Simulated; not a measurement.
# AlN/GaN superlattice along [0001] (80 atoms): cheaper and dearer calculations compared, part 2 of 2

Aim: see how far forces, energy, pressure and gap of AlN/GaN superlattice along [0001] (80 atoms) move when the settings change, and what each change costs. A setting counts as converged where the r.m.s. difference of forces stays under 1 % of the r.m.s. force.

Kohn-Sham DFT, PBE, PAW (set soft_2), plane waves.

The cell: 32 Al, 40 N and 8 Ga. The cell is under 6 Å thick along two periodic directions. The host structure and its lattice constant were typed by rule, without a check against the phase diagram.

So far, gap on the k-mesh (eV): step 10 (the reference in detail) 2.92.

## Step 11: Structure statistics

Bonds and neighbours are counted at the geometry of the runs.

Density 3.90 g/cm³, 10.56 Å³ an atom.

g(r), total and by pair (bins of 0.2 Å):

```
r (Å)  total   N-N  N-Al  N-Ga  Al-Al  Al-Ga  Ga-Ga
 1.80   2.73  0.00  5.90  3.60   0.00   0.00   0.00
 2.00   1.93  0.00  3.44  5.56   0.00   0.00   0.00
 2.20   0.00  0.00  0.00  0.00   0.00   0.00   0.00
 2.40   0.00  0.00  0.00  0.00   0.00   0.00   0.00
 2.60   0.00  0.00  0.00  0.00   0.00   0.00   0.00
 2.80   0.00  0.00  0.00  0.00   0.00   0.00   0.00
 3.00   2.83  5.30  0.56  0.00   6.85   1.40   7.80
 3.20   2.84  5.19  0.32  0.80   5.50   1.81  30.68
 3.40   0.00  0.00  0.00  0.00   0.00   0.00   0.00
 3.60   2.64  0.00  5.39  4.81   0.00   0.00   0.00
 3.80   0.20  0.00  0.28  0.83   0.00   0.00   0.00
 4.00   0.00  0.00  0.00  0.00   0.00   0.00   0.00
 4.20   0.02  0.02  0.01  0.00   0.04   0.00   0.00
 4.40   2.49  2.60  2.61  1.48   2.85   1.62   6.40
 4.60   0.12  0.00  0.04  1.07   0.00   0.00   0.00
 4.80   1.57  0.00  3.14  3.24   0.00   0.00   0.00
 5.00   0.31  0.52  0.13  0.00   0.63   0.36   0.00
 5.20   0.08  0.16  0.00  0.00   0.05   0.44   0.00
 5.40   2.60  5.21  0.00  0.00   5.95   2.16  17.20
 5.60   0.43  0.00  0.88  0.75   0.00   0.00   0.00
 5.80   1.74  1.60  1.97  1.56   2.08   0.84   0.00
 6.00   0.72  1.22  0.19  0.52   0.66   2.30   0.00
 6.20   1.31  1.36  1.31  0.97   1.62   0.39   6.50
 6.40   0.83  0.00  1.62  1.85   0.00   0.00   0.00
 6.60   1.19  0.00  2.45  2.19   0.00   0.00   0.00
 6.80   0.19  0.10  0.19  0.57   0.15   0.06   0.22
 7.00   1.53  1.99  1.07  1.18   2.14   1.25   4.94
 7.20   0.36  0.14  0.64  0.48   0.14   0.02   0.00
```

Bonds by pair of elements; cutoffs follow the first minimum of g(r), held within bounds set by covalent radii, and pairs that aren't listed don't count as bonded:

```csv
pair A-B,cutoff (Å),bonds,mean length (Å),spread (Å),shortest (Å),B about A,A about B
N-Al,2.38,128,1.90,0.034,1.83,3.2,4
N-Ga,2.38,32,1.91,0.042,1.83,0.8,4
```

How many atoms have how many bonded neighbours:

| element | mean | 4 |
| --- | --- | --- |
| Al | 4 | 32 |
| Ga | 4 | 8 |
| N | 4 | 40 |

Bond angles (no mean is given where the spread exceeds 20°):

```
  angle  count  mean (°)  spread (°)
 N-Al-N    192       109         1.8
Al-N-Al    180       110         1.8
 N-Ga-N     48       110         1.4
Ga-N-Ga     36       110         1.4
Al-N-Ga     24       109         1.1
```

Rings of the network by King's shortest-path rule, up to 12 atoms, one path for each pair of neighbours; H, halogens, alkali and alkaline-earth atoms are left out, and the last column divides by all other atoms, bonded or not:

```csv
ring size (atoms),rings,per network atom
6,156,1.95
```

With the cutoffs above, all Al atoms have 4, all Ga atoms have 4 and all N atoms have 4 bonded neighbours. The N-Al-N angle averages 109° with a spread of 1.8°. All rings counted have 6 atoms.

Local excerpt of 18 atoms (numbers count through the whole input) about N80, which bears the longest force; x, y, z are measured from there.

| atom | x | y | z | distance (Å) | bonds | Löwdin charge (e) | Fx | Fy | Fz (eV/Å) |
| --- | --- | --- | --- | --- | --- | --- | --- | --- | --- |
| N80 | 0.00 | 0.00 | 0.00 | 0.00 | 4 | -0.80 | 0.22 | -0.99 | 1.97 |
| Ga79 | -0.01 | 1.74 | -0.63 | 1.85 | 4 | 0.78 | 0.40 | 1.00 | -0.24 |
| Ga19 | -1.53 | -0.95 | -0.58 | 1.89 | 4 | 0.76 | -0.48 | 0.43 | -1.22 |
| Ga59 | 1.57 | -0.93 | -0.60 | 1.92 | 4 | 0.78 | -0.38 | -0.18 | -0.60 |
| Al61 | -0.01 | -0.04 | 2.03 | 2.03 | 4 | 1.11 | 0.24 | 0.27 | -1.19 |
| N60 | -1.55 | 2.66 | 0.04 | 3.07 | 4 | -0.81 | 0.08 | 0.30 | 1.50 |
| N20 | 1.56 | 2.67 | 0.02 | 3.09 | 4 | -0.80 | 0.05 | -0.65 | 1.77 |
| N40 | 3.10 | -0.04 | 0.04 | 3.10 | 4 | -0.81 | 0.63 | 0.05 | 1.40 |
| N62 | -0.01 | 1.76 | 2.58 | 3.12 | 4 | -1.03 | 0.11 | 0.23 | 0.66 |
| N40 | -3.13 | -0.04 | 0.04 | 3.13 | 4 | -0.81 | 0.63 | 0.05 | 1.40 |
| N78 | -0.01 | 1.77 | -2.58 | 3.13 | 4 | -0.75 | -0.17 | -0.44 | 0.53 |
| N20 | -1.55 | -2.72 | 0.02 | 3.13 | 4 | -0.80 | 0.05 | -0.65 | 1.77 |
| N60 | 1.56 | -2.73 | 0.04 | 3.15 | 4 | -0.81 | 0.08 | 0.30 | 1.50 |
| N58 | 1.56 | -0.93 | -2.59 | 3.17 | 4 | -0.75 | -0.74 | -1.13 | 1.09 |
| N18 | -1.56 | -0.92 | -2.62 | 3.18 | 4 | -0.75 | -0.63 | -0.25 | 1.23 |
| N42 | 1.55 | -0.89 | 2.63 | 3.18 | 4 | -1.03 | 0.14 | -0.74 | -0.56 |
| N2 | -1.56 | -0.91 | 2.64 | 3.20 | 4 | -1.04 | 0.01 | -0.43 | -0.74 |
| Ga77 | 0.00 | -0.05 | -3.20 | 3.20 | 4 | 0.78 | -0.08 | 0.33 | 0.25 |

The column of bonds counts only the pairs N-Al within 2.38 Å, N-Ga within 2.38 Å; other neighbours, such as metal atoms beside each other in a compound, aren't counted, and periodic images can show an atom twice.

## Step 12: What came out

```json
{"free energy per atom": "-786.4629 eV/atom", "density": "3.896 g/cm³", "pressure": "6.441 GPa", "r.m.s. force component": "0.5933 eV/Å", "gap (highest filled to lowest empty level)": "2.92 eV", "wall time of the 6 DFT runs": "20 min"}
```

What this shows: Tightening the reference moves its forces by 0.056 % with a cutoff of 600 eV and 0.12 % with the k-mesh 4×4×2, within the tolerance. Of the other numerical variants, scf.mixing.algorithm = "broyden" and scf.mixing.beta = 0.1 (0.0043 %) and support functions high (0.049 %) stay within 1 % of the reference. The change to rPW86 exchange with PBE correlation+rVV10 moves the forces by 32 meV/Å r.m.s. (5.3 %). At 80 atoms the run with support functions high takes roughly 5.4 times the time of plane waves (whose run also made extra analyses, so the like-for-like ratio is larger), in 21 SCF cycles against 10. Differences between support functions and plane waves include what basis error the plane-wave run still has.

Between filled and empty levels lie 2.92 eV (on the run's k-points); a semilocal functional tends to put such gaps too low. With the cutoffs above, all Al atoms have 4, all Ga atoms have 4 and all N atoms have 4 bonded neighbours.

Caveats: The geometry was built by rule, was displaced at random and isn't relaxed at this level: its force components are 0.59 eV/Å r.m.s. The stress is far from hydrostatic: its diagonal is 7.8, 6.8, 4.6 GPa, compression counted positive. The pressure of 6.4 GPa belongs to a cell and atoms that aren't relaxed at this level.

Measured cost of this study's runs, whether or not they are used above (Al4GaN5, 80 atoms), all on 4 threads of Arm Neoverse V2, shared host:

| run | level | k-mesh | cutoff | runs | wall time |
| --- | --- | --- | --- | --- | --- |
| SCF and DOS | PBE | 3×3×1 | 420 eV | 2 | 84 to 94 s each |
| SCF | PBE, high-accuracy support functions | 3×3×1 | 420 eV | 1 | 8.4 min |
| SCF and DOS | PBE | 3×3×1 | 600 eV | 1 | 2.2 min |
| SCF and DOS | PBE | 4×4×2 | 420 eV | 1 | 4.8 min |
| SCF and DOS | – | 3×3×1 | 420 eV | 1 | 87 s |
| SCF (ended with an error) | PBE, low-accuracy support functions | – | – | 1 | 0.02 s |

[Logs are printed without paths, hosts, clocks, repeated set-up lines and the standing remarks that a program may print on its own settings, such as how far it seeks lower states.]

[Hosts, paths, dates, database ids (printed as entryN), source tags and the programs' standing remarks are cut or masked in the printed files.]
